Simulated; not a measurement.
Records of electronic-structure calculations.

### The Nb2NS2 MXene monolayer under a gate

The cell holds 5 atoms: 2 S, 2 Nb and 1 N. Cell: a = 3.273 Å, b = 3.273 Å, c = 41.496 Å, α = 90.0°, β = 90.0°, γ = 120.0°. Vacuum lies along c.

```
method                                         : plane-wave DFT, PBE-D3(BJ), built-in PAW (and 1 further level or step)
program                                        : unnamed code
settings of one run                            : cutoff 420 eV, 54×54×1 k-mesh, Fermi-Dirac occupations, smearing width 0.02585 eV, 1 layers, stack Nb2NS2 MXene monolayer, gates one, above, added electrons 0, PAW set soft 2, distance from the layer to a gate 5 Å
cost                                           : 12 runs, 25 min in all on 4 threads of Arm Neoverse V1, shared host (the runs of this entry)
notes                                          : The first relaxation ran with spin and lost its moment, and the later runs have none; other magnetic states were not tried. Spin-orbit coupling is left out. The MXene’s terminations sit over the metal atoms of its far layer; the site over carbon or nitrogen, which some compounds prefer, was not run.
gap with uncharged gates                       : none
gate voltage at 15×10¹³ holes per cm²          : -11.30 V
gate voltage at 15×10¹³ electrons per cm²      : +10.58 V
total capacitance near 11.5×10¹³ holes per cm² : 2.11 µF/cm²
```

Putting 15×10¹³ holes per cm² on the layer takes -11.30 V on the gate; how far the Fermi level moves against the bands is taken for single layers without spin and with an even electron count alone. Plates 5 Å apart would give 1.77 µF/cm² in vacuum; the computed total runs from 2.1 to 2.34 µF/cm². A value over that of the plates means that the screening charge has its centre outside the outer atoms; a low density of states works the other way.

[Logs are printed without paths, hosts, clocks, repeated set-up lines and the standing remarks that a program may print on its own settings, such as how far it seeks lower states.]

[Hosts, paths, dates, database ids (printed as entryN), source tags and the programs' standing remarks are cut or masked in the printed files.]

[Maps of the electrostatic potential energy from the program leave out the sawtooth potential of an applied field or a dipole correction, so their vacuum need not be flat; planar profiles and work functions include it.]
